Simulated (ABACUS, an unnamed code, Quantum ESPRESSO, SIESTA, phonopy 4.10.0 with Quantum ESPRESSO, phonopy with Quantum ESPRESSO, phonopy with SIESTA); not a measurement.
# BaV3 (Pm-3m): modes at Γ in several programs

Aim: the zone-centre modes of BaV3 (Pm-3m) from the forces on displaced atoms, in more than one program.

Main program and level: Quantum ESPRESSO 7.5; DFT LDA, scalar-relativistic, plane waves, PseudoDojo norm-conserving pseudopotentials (first level).

The structure was built from a prototype and need not be the compound's stable phase.

### Step 1. The starting structure

Symmetry: Pm-3m, No. 221, cubic system. Conventional cell: a = 4.641 Å, b = 4.641 Å, c = 4.641 Å, α = 90.00°, β = 90.00°, γ = 90.00°. Nearest to Ba lie 12 V at 3.28 Å. Nearest to V lie 4 Ba at 3.28 Å and 8 V at 3.28 Å. Farther neighbours are not listed.

### Step 2. A probe with smearing

A cheap run with smearing and empty bands tells whether the crystal has a gap, which sets the smearing width and the k meshes later on.

This step: DFT LDA, scalar-relativistic, plane waves, PAW; PAW set soft_1 (unnamed code).

Input file input.yaml:

```yaml
crystal:
  lattice:
    - [4.64059842, 0.0, 0.0]
    - [0.0, 4.64059842, 0.0]
    - [0.0, 0.0, 4.64059842]
  atoms:
    - { symbol: Ba, position: [0.0, 0.0, 0.0] }
    - { symbol: V, position: [0.0, 0.5, 0.5] }
    - { symbol: V, position: [0.5, 0.0, 0.5] }
    - { symbol: V, position: [0.5, 0.5, 0.0] }
kpoints:
  mp_grid: { grid: [4, 4, 4] }
hamiltonian:
  xc: lda
  pseudopotentials: { kind: paw, paw: { folder: soft_1 }, xc_functional: pbe }
scf:
  occupations: { method: gaussian, width: 0.1 }
output:
  forces: true
  stress: true
  eigenvalues: true
```

The run is started by

```
$ dft run input.yaml --threads 4 --pin off --max-ram 9216MiB --backend cpu --events-out ev --progress --plain --runs-dir out
```

Numbers of over 12 decimals in the logs are rounded to 6 here.

The program printed:

```text
Engine: dft, x86_64-unknown-linux-gnu
Pseudopotentials: kind: paw
Pseudopotential: Ba, paw, valence charge 10, recommended cutoff 420 eV (normal), soft_1/Ba.paw
Pseudopotential: V, paw, valence charge 13, recommended cutoff 420 eV (normal), soft_1/V.paw
Functional definition: SPW92
  exchange = slater_x
  correlation = pw_c
Crystal: 4 atoms, lattice volume = 99.936 Å³
Basis set: ecut = 420 eV, 1935 PW (Γ)
Bands: 30, of which v1, the nominal top of the filled ones, is band 25 counted from 1 (24 counted from 0)
Symmetry: 48 space group operations
Space group: Pm-3m (ITA 221), of the structure as read, at distance tolerance 4.6e-5 Å
k-points: 10 of 64
Non-local potential: Ba, projectors of the file, l = 0: 3, l = 1: 2, l = 2: 2, l = 3: 2
Non-local potential: V, projectors of the file, l = 0: 3, l = 1: 2, l = 2: 3, l = 3: 1
[...]
Σ components = -14353.094341   (vs F -14353.094341, Δ=0.00e0)
--- Forces (eV/Å), atoms counted from 1 ---
  atom   1  Ba    -0.00000000     0.00000000     0.00000000
  atom   2  V      0.00000000     0.00000000     0.00000000
  atom   3  V      0.00000000    -0.00000000    -0.00000000
  atom   4  V      0.00000000    -0.00000000    -0.00000000
  max |Σ_I F_I| component: 1.00e-28 eV/Å
--- Stress (GPa, compression-positive) ---
      -16.612573      -0.000000      -0.000000
        0.000000     -16.612573       0.000000
        0.000000       0.000000     -16.612573
  P = ⅓ Tr σ = -16.6126 GPa (-166.126 kbar)
--- Band table (eV; the first three rows and the last of 10) ---
  k-point 0: bands = [... 21 lower, 8.4723, 8.4723, 9.9418, 9.9418, 9.9418, 10.6699, 10.6699, 11.0324, ... 1 higher]
  k-point 1: bands = [... 21 lower, 8.7186, 8.7186, 9.7163, 10.0900, 10.0900, 10.4548, 10.4548, 10.4697, ... 1 higher]
  k-point 2: bands = [... 21 lower, 9.2896, 9.2896, 9.3196, 9.5582, 9.5582, 10.0583, 10.1669, 10.1940, ... 1 higher]
  k-point 9: bands = [... 21 lower, 9.6401, 9.6401, 9.6843, 9.9312, 9.9312, 9.9312, 10.1186, 10.1186, ... 1 higher]
[key lines of the parts left out:]
SCF converged after 9 iterations
Free energy (F): -14353.094341 eV
Fermi energy:    9.779728 eV
```

Run time: 0.65 s. Hardware: 4 threads of Intel Xeon Platinum 8488C (Sapphire Rapids), shared host; peak memory 0.44 GiB.

Worked out from the results:

```yaml
pressure: -16.61 GPa
volume_per_atom: 24.98 Å³
gap_on_the_k_mesh: 0 eV
```

No gap opens on this mesh, so smearing is kept; the start stands at -17 GPa.

### Step 3. Relaxing the cell, ABACUS LDA

A level has its own equilibrium cell, which is sought here; levels that aren't relaxed below take the first one's cell. Plane waves with PseudoDojo NC potentials: the basis doesn't move with the atoms and converges with the cutoff.

This step: DFT LDA, scalar-relativistic, plane waves, PseudoDojo norm-conserving pseudopotentials (ABACUS 3.10.1).

Input file relax.py:

```python
import os
import numpy as np
from ase.io import read, write
import re
import subprocess
from ase.calculators.calculator import Calculator, all_changes
from ase.data import atomic_masses, atomic_numbers
from ase.units import Bohr, GPa
from ase.constraints import FixSymmetry
from ase.optimize import BFGS
from ase.filters import FrechetCellFilter

INPUT = """INPUT_PARAMETERS
calculation scf
basis_type pw
dft_functional lda
ecutwfc 88.0
pseudo_dir ../pseudo
smearing_method fd
smearing_sigma 0.00735
scf_thr 1e-10
scf_nmax 200
mixing_type broyden
mixing_beta 0.5
symmetry 1
cal_force 1
cal_stress 1
"""
KPT = "K_POINTS\n0\nGamma\n10 10 10 0 0 0\n"


class Abacus(Calculator):
    implemented_properties = ['energy', 'free_energy', 'forces', 'stress']

    def calculate(self, atoms=None, properties=None, system_changes=all_changes):
        super().calculate(atoms, properties, system_changes)
        a, d = self.atoms, self.directory
        elements = list(dict.fromkeys(a.symbols))
        stru = 'ATOMIC_SPECIES\n' + ''.join(f'{e} {atomic_masses[atomic_numbers[e]]:.4f} {e}.upf\n' for e in elements)
        stru += f'\nLATTICE_CONSTANT\n{1 / Bohr:.10f}\n\nLATTICE_VECTORS\n' + ''.join('%.10f %.10f %.10f\n' % tuple(v) for v in a.cell)
        stru += '\nATOMIC_POSITIONS\nDirect\n'
        for e in elements:
            x = a.get_scaled_positions(wrap=False)[a.symbols == e]
            stru += f'\n{e}\n0.0\n{len(x)}\n' + ''.join('%.10f %.10f %.10f 1 1 1\n' % tuple(v) for v in x)
        os.makedirs(d, exist_ok=True)
        for name, text in (('INPUT', INPUT), ('KPT', KPT), ('STRU', stru)):
            open(f'{d}/{name}', 'w').write(text)
        subprocess.run('abacus > abacus.out', shell=True, cwd=d, check=True)
        log = open(f'{d}/OUT.ABACUS/running_scf.log').read()
        if 'convergence has not been achieved' in log:
            raise RuntimeError('SCF not converged')
        rows = lambda head, n, k: np.array([l.split()[-3:] for l in log.split(head)[-1].split('\n') if len(l.split()) == k and re.search(r'\d\.\d', l)][:n], float)
        self.results['energy'] = self.results['free_energy'] = float(re.findall(r'!FINAL_ETOT_IS\s+(\S+)', log)[-1])
        self.results['forces'] = rows('TOTAL-FORCE (eV/Angstrom)', len(a), 4)
        if 'TOTAL-STRESS' in log:
            self.results['stress'] = -rows('TOTAL-STRESS (KBAR)', 3, 3).flat[[0, 4, 8, 5, 2, 1]] * 0.1 * GPa


def calculator(label):
    return Abacus(directory=label)

atoms = read('POSCAR')
atoms.set_constraint(FixSymmetry(atoms, symprec=1e-3))
atoms.calc = calculator('relax')
opt = BFGS(FrechetCellFilter(atoms), trajectory='relax.traj')
if not opt.run(fmax=0.002, steps=80):
    raise RuntimeError('relaxation not converged')
print('cell', atoms.cell.cellpar().round(4), 'volume per atom', round(atoms.get_volume() / len(atoms), 4))
```

Input file POSCAR:

```
Ba V 
 1.0000000000000000
     4.6405984199999999    0.0000000000000000    0.0000000000000000
     0.0000000000000000    4.6405984199999999    0.0000000000000000
     0.0000000000000000    0.0000000000000000    4.6405984199999999
 Ba  V  
   1   3
Direct
  0.0000000000000000  0.0000000000000000  0.0000000000000000
  0.0000000000000000  0.5000000000000000  0.5000000000000000
  0.5000000000000000  0.0000000000000000  0.5000000000000000
  0.5000000000000000  0.5000000000000000  0.0000000000000000
```

The run is started by

```
$ OMP_NUM_THREADS=4 python relax.py
```

The program printed:

```text
Info: Local MPI proc number: 1,OpenMP thread number: 4,Total thread number: 4,Local thread limit: 96
```

The run was cut off at its time limit.

The time allotted to this level ran out, so this level gives no phonons.

### Step 4. Displaced cells, Quantum ESPRESSO LDA

At the zone centre all cells move alike, so single atoms of the unit cell are moved, by 0.03 Å along the few directions that symmetry leaves unlike. Plane waves with PseudoDojo NC potentials: the basis doesn't move with the atoms and converges with the cutoff. No relaxation ended before, so this is the starting cell.

This step: DFT LDA, scalar-relativistic, plane waves, PseudoDojo norm-conserving pseudopotentials (Quantum ESPRESSO 7.5).

Input file forces.py:

```python
import os
import numpy as np
from ase.io import read, write
from ase.calculators.espresso import Espresso, EspressoProfile
from glob import glob

def calculator(label):
    return Espresso(profile=EspressoProfile(command='mpirun -n 4 pw.x -nk 4', pseudo_dir=os.path.abspath('pseudo')), directory=label,
                    pseudopotentials={'Ba': 'Ba.upf', 'V': 'V.upf'}, kpts=(10, 10, 10),
                    input_data=dict(ecutwfc=76.0, ecutrho=304.0, occupations='smearing', smearing='fd', degauss=0.00735, conv_thr=1e-10,
                                    mixing_beta=0.7, electron_maxstep=200, tprnfor=True, tstress=False))

forces = []
for name in sorted(glob('POSCAR-*')):
    atoms = read(name, format='vasp')
    atoms.calc = calculator(name.replace('POSCAR', 'disp'))
    forces.append(atoms.get_forces())
    print(name, 'energy', round(atoms.get_potential_energy(), 6), 'eV  largest force', round(float(abs(forces[-1]).max()), 5), 'eV/A', flush=True)
np.save('forces.npy', np.array(forces))
```

POSCAR is that of step 3.

Input file displace.py:

```python
import phonopy
from phonopy.interface.calculator import read_crystal_structure, write_supercells_with_displacements

cell, info = read_crystal_structure('POSCAR', interface_mode='vasp')
ph = phonopy.Phonopy(cell, supercell_matrix=[1, 1, 1], primitive_matrix='P')
ph.generate_displacements(distance=0.03)
write_supercells_with_displacements('vasp', ph.supercell, ph.supercells_with_displacements)
ph.save('phonopy_disp.yaml')
print(len(ph.supercells_with_displacements), 'displaced supercells of', len(ph.supercell), 'atoms')
```

The run is started by

```
$ python displace.py
$ python forces.py
```

The program printed:

```text
POSCAR-001 energy -6780.103793 eV  largest force 0.09094 eV/A
POSCAR-002 energy -6780.106298 eV  largest force 0.10293 eV/A
```

The largest force components lie between 0.091 and 0.10 eV/Å.

### Step 5. From forces to phonons, Quantum ESPRESSO LDA

Forces over shifts give the constants, symmetry fills in the rest, and the drift of the forces is removed so that the acoustic modes vanish at Γ.

Input file phonons.py:

```python
import numpy as np
import phonopy

ph = phonopy.load('phonopy_disp.yaml', produce_fc=False, is_nac=False)
f = np.load('forces.npy')
ph.forces = f - f.mean(axis=1, keepdims=True)
ph.produce_force_constants()
ph.symmetrize_force_constants()
ph.run_qpoints([[0, 0, 0]])
print('THz', np.round(ph.qpoints.frequencies[0], 3))
ph.set_irreps([0, 0, 0], degeneracy_tolerance=0.05)
ph.show_irreps()
```

The run is started by

```
$ python phonons.py
```

The program printed:

```text
THz [-5.571 -5.571 -5.571 -0.838 -0.838 -0.838 -0.    -0.     0.     3.442
  3.442  3.442]

-------------------------------
  Irreducible representations
-------------------------------
q-point: [0. 0. 0.]
Point group: m-3m
Point group at q-point: m-3m

Original rotation matrices:

     1         2         3         4         5         6
 --------  --------  --------  --------  --------  --------
  1  0  0  -1  0  0   0 -1  0   0  1  0  -1  0  0   1  0  0
  0  1  0   0 -1  0   1  0  0  -1  0  0   0 -1  0   0  1  0
  0  0  1   0  0 -1   0  0  1   0  0 -1   0  0  1   0  0 -1

     7         8         9        10        11        12
 --------  --------  --------  --------  --------  --------
  0  1  0   0 -1  0   1  0  0  -1  0  0   0 -1  0   0  1  0
 -1  0  0   1  0  0   0 -1  0   0  1  0  -1  0  0   1  0  0
  0  0  1   0  0 -1   0  0 -1   0  0  1   0  0 -1   0  0  1

    13        14        15        16        17        18
 --------  --------  --------  --------  --------  --------
 -1  0  0   1  0  0   0  1  0   0 -1  0   0  0  1   0  0 -1
  0  1  0   0 -1  0   1  0  0  -1  0  0   1  0  0  -1  0  0
  0  0 -1   0  0  1   0  0 -1   0  0  1   0  1  0   0 -1  0

    19        20        21        22        23        24
 --------  --------  --------  --------  --------  --------
  0  0  1   0  0 -1   0  0  1   0  0 -1   0  0  1   0  0 -1
  0 -1  0   0  1  0  -1  0  0   1  0  0   0  1  0   0 -1  0
  1  0  0  -1  0  0   0 -1  0   0  1  0  -1  0  0   1  0  0

    25        26        27        28        29        30
 --------  --------  --------  --------  --------  --------
  0  0 -1   0  0  1   0  0 -1   0  0  1   0  0 -1   0  0  1
  1  0  0  -1  0  0   0 -1  0   0  1  0  -1  0  0   1  0  0
  0 -1  0   0  1  0  -1  0  0   1  0  0   0  1  0   0 -1  0

    31        32        33        34        35        36
 --------  --------  --------  --------  --------  --------
  0  0 -1   0  0  1   0  1  0   0 -1  0   1  0  0  -1  0  0
[...]
37        38        39        40        41        42
 --------  --------  --------  --------  --------  --------
[...]
43        44        45        46        47        48
 --------  --------  --------  --------  --------  --------
[...]
Transformation matrix:

 1.000  0.000  0.000
 0.000  1.000  0.000
 0.000  0.000  1.000

Rotation matrices after transformation matrix:

     E         i        C4        S4       C4^2       sgh
 --------  --------  --------  --------  --------  --------
[...]
C4        S4       C4^2       sgh       C2        sgd
 --------  --------  --------  --------  --------  --------
[...]
C4^2       sgh       C2        sgd       C3        S6
 --------  --------  --------  --------  --------  --------
[...]
C2        sgd       C3        S6        C4        S4
 --------  --------  --------  --------  --------  --------
[...]
C3        S6        C2        sgd       C3        S6
 --------  --------  --------  --------  --------  --------
[...]
C4        S4        C3        S6        C4        S4
 --------  --------  --------  --------  --------  --------
[...]
0  1  0   0 -1  0   0  0  1   0  0 -1   0  0  1   0  0 -1
  1  0  0  -1  0  0   1  0  0  -1  0  0   0 -1  0   0  1  0

    C3        S6        C2        sgd       C3        S6
 --------  --------  --------  --------  --------  --------
  0 -1  0   0  1  0  -1  0  0   1  0  0   0 -1  0   0  1  0
  0  0  1   0  0 -1   0  0  1   0  0 -1   0  0 -1   0  0  1
 -1  0  0   1  0  0   0  1  0   0 -1  0   1  0  0  -1  0  0

    C2        sgd       C3        S6        C4        S4
 --------  --------  --------  --------  --------  --------
 -1  0  0   1  0  0   0  1  0   0 -1  0   1  0  0  -1  0  0
  0  0 -1   0  0  1   0  0 -1   0  0  1   0  0 -1   0  0  1
  0 -1  0   0  1  0  -1  0  0   1  0  0   0  1  0   0 -1  0

Character table:

  1 (  -5.571): T1u
    ( 3,   0.0) ( 3, 180.0) ( 1,   0.0) ( 1, 180.0) ( 1, 180.0) ( 1,   0.0)
    ( 1,   0.0) ( 1, 180.0) ( 1, 180.0) ( 1,   0.0) ( 1, 180.0) ( 1,   0.0)
    ( 1, 180.0) ( 1,   0.0) ( 1, 180.0) ( 1,   0.0) ( 0,   0.0) ( 0,   0.0)
    ( 1, 180.0) ( 1,   0.0) ( 0,   0.0) ( 0,   0.0) ( 1,   0.0) ( 1, 180.0)
    ( 0,   0.0) ( 0,   0.0) ( 1, 180.0) ( 1,   0.0) ( 0,   0.0) ( 0,   0.0)
    ( 1,   0.0) ( 1, 180.0) ( 0,   0.0) ( 0,   0.0) ( 1,   0.0) ( 1, 180.0)
    ( 0,   0.0) ( 0,   0.0) ( 1, 180.0) ( 1,   0.0) ( 0,   0.0) ( 0,   0.0)
    ( 1, 180.0) ( 1,   0.0) ( 0,   0.0) ( 0,   0.0) ( 1,   0.0) ( 1, 180.0)

  4 (  -0.838): T2u
    ( 3,   0.0) ( 3, 180.0) ( 1, 180.0) ( 1,   0.0) ( 1, 180.0) ( 1,   0.0)
    ( 1, 180.0) ( 1,   0.0) ( 1, 180.0) ( 1,   0.0) ( 1,   0.0) ( 1, 180.0)
    ( 1, 180.0) ( 1,   0.0) ( 1,   0.0) ( 1, 180.0) ( 0,   0.0) ( 0,   0.0)
    ( 1,   0.0) ( 1, 180.0) ( 0,   0.0) ( 0,   0.0) ( 1, 180.0) ( 1,   0.0)
    ( 0,   0.0) ( 0,   0.0) ( 1,   0.0) ( 1, 180.0) ( 0,   0.0) ( 0,   0.0)
    ( 1, 180.0) ( 1,   0.0) ( 0,   0.0) ( 0,   0.0) ( 1, 180.0) ( 1,   0.0)
    ( 0,   0.0) ( 0,   0.0) ( 1,   0.0) ( 1, 180.0) ( 0,   0.0) ( 0,   0.0)
    ( 1,   0.0) ( 1, 180.0) ( 0,   0.0) ( 0,   0.0) ( 1, 180.0) ( 1,   0.0)

  7 (   0.000): T1u
[...]
10 (   3.442): T1u
    ( 3,   0.0) ( 3, 180.0) ( 1,   0.0) ( 1, 180.0) ( 1, 180.0) ( 1,   0.0)
    ( 1,   0.0) ( 1, 180.0) ( 1, 180.0) ( 1,   0.0) ( 1, 180.0) ( 1,   0.0)
    ( 1, 180.0) ( 1,   0.0) ( 1, 180.0) ( 1,   0.0) ( 0,   0.0) ( 0,   0.0)
    ( 1, 180.0) ( 1,   0.0) ( 0,   0.0) ( 0,   0.0) ( 1,   0.0) ( 1, 180.0)
    ( 0,   0.0) ( 0,   0.0) ( 1, 180.0) ( 1,   0.0) ( 0,   0.0) ( 0,   0.0)
    ( 1,   0.0) ( 1, 180.0) ( 0,   0.0) ( 0,   0.0) ( 1,   0.0) ( 1, 180.0)
    ( 0,   0.0) ( 0,   0.0) ( 1, 180.0) ( 1,   0.0) ( 0,   0.0) ( 0,   0.0)
    ( 1, 180.0) ( 1,   0.0) ( 0,   0.0) ( 0,   0.0) ( 1,   0.0) ( 1, 180.0)
```

Numbers from this step:

| Quantity | Value |
| --- | --- |
| highest optical zone-centre mode (no LO-TO term) | 114.8 cm⁻¹ |
| lowest optical zone-centre mode | -185.8 cm⁻¹ |

No LO-TO term; unit eigenvectors of the mass-weighted matrix. Modes at Γ, with each element's share of the kinetic energy (negative means imaginary):

```tsv
mode	frequency (cm⁻¹)	symmetry	Ba %	V %
1	-185.8	T1u	2	98
2	-185.8	T1u	2	98
3	-185.8	T1u	2	98
4	-27.9	T2u	0	100
5	-27.9	T2u	0	100
6	-27.9	T2u	0	100
7	0.0	T1u	47	53
8	0.0	T1u	47	53
9	0.0	T1u	47	53
10	114.8	T1u	51	49
11	114.8	T1u	51	49
12	114.8	T1u	51	49
```

Displacements in mode 1 (-185.8 cm⁻¹), the largest set to 1:
```
Ba1  0.00 -0.03 -0.10
V2   0.00 -0.12 -0.37
V3   0.00  0.32 -0.37
V4   0.00 -0.12  1.00
```

Displacements in mode 12 (114.8 cm⁻¹), the largest set to 1:
```
Ba1  0.01  0.93  0.27
V2   0.00 -1.00 -0.30
V3  -0.01 -0.49 -0.30
V4  -0.01 -1.00 -0.15
```

The lowest optical mode at Γ is imaginary, 186i cm⁻¹.

### Step 6. Forces on displaced atoms, SIESTA LDA SZP

Strictly confined atomic orbitals (SZP) keep the basis small; forces then carry an error of the basis and a ripple from the real-space grid. No relaxation ended before, so this is the starting cell.

This step: DFT LDA, numerical atomic orbitals (SZP), PseudoDojo norm-conserving pseudopotentials converted to PSML (SIESTA 5.4.2).

Input file forces.py:

```python
import os
import numpy as np
from ase.io import read, write
from ase.units import Rydberg
from ase.calculators.siesta import Siesta
from ase.calculators.siesta.parameters import Species
from glob import glob

def calculator(label):
    return Siesta(label='siesta', directory=label, command='mpirun -n 4 siesta < PREFIX.fdf > PREFIX.out', xc='PW92', basis_set='SZP',
                  energy_shift=0.01 * Rydberg, mesh_cutoff=800 * Rydberg, spin='non-polarized', pseudo_path=os.path.abspath('pseudo'), symlink_pseudos=True,
                  species=[Species(symbol=e, basis_set='SZP', pseudopotential=e + '.psml') for e in ['Ba', 'V']],
                  fdf_arguments={'kgrid.MonkhorstPack': ['10 0 0 0.0', '0 10 0 0.0', '0 0 10 0.0'], 'SCF.DM.Tolerance': 1e-6, 'MaxSCFIterations': 200, 'SCF.MustConverge': True,
                                 'ElectronicTemperature': '0.1 eV', 'SCF.Mixer.Weight': 0.2, 'SCF.Mixer.History': 8, 'Diag.ParallelOverK': True,
                                 'Grid.CellSampling': ['0.5 0.5 0.0', '0.5 0.0 0.5', '0.0 0.5 0.5']})

forces = []
for name in sorted(glob('POSCAR-*')):
    atoms = read(name, format='vasp')
    atoms.calc = calculator(name.replace('POSCAR', 'disp'))
    forces.append(atoms.get_forces())
    print(name, 'energy', round(atoms.get_potential_energy(), 6), 'eV  largest force', round(float(abs(forces[-1]).max()), 5), 'eV/A', flush=True)
np.save('forces.npy', np.array(forces))
```

POSCAR is that of step 4.

displace.py is that of step 4.

The run is started by

```
$ python displace.py
$ python forces.py
```

The program printed:

```text
POSCAR-001 energy -6771.70915 eV  largest force 0.23831 eV/A
POSCAR-002 energy -6771.713214 eV  largest force 0.09965 eV/A
```

Numbers from this step:

```
net force left over, by displaced cell : 2.00e-5, 7.00e-4 eV/Å
```

The largest force components lie between 0.100 and 0.24 eV/Å.

(Part 1 of 2 ends here.)

[Host names and launcher messages were left out of these logs when they were recorded.]

[Logs are printed without paths, hosts, clocks, repeated set-up lines and the standing remarks that a program may print on its own settings, such as how far it seeks lower states.]

[Hosts, paths, dates, database ids (printed as entryN), source tags and the programs' standing remarks are cut or masked in the printed files.]
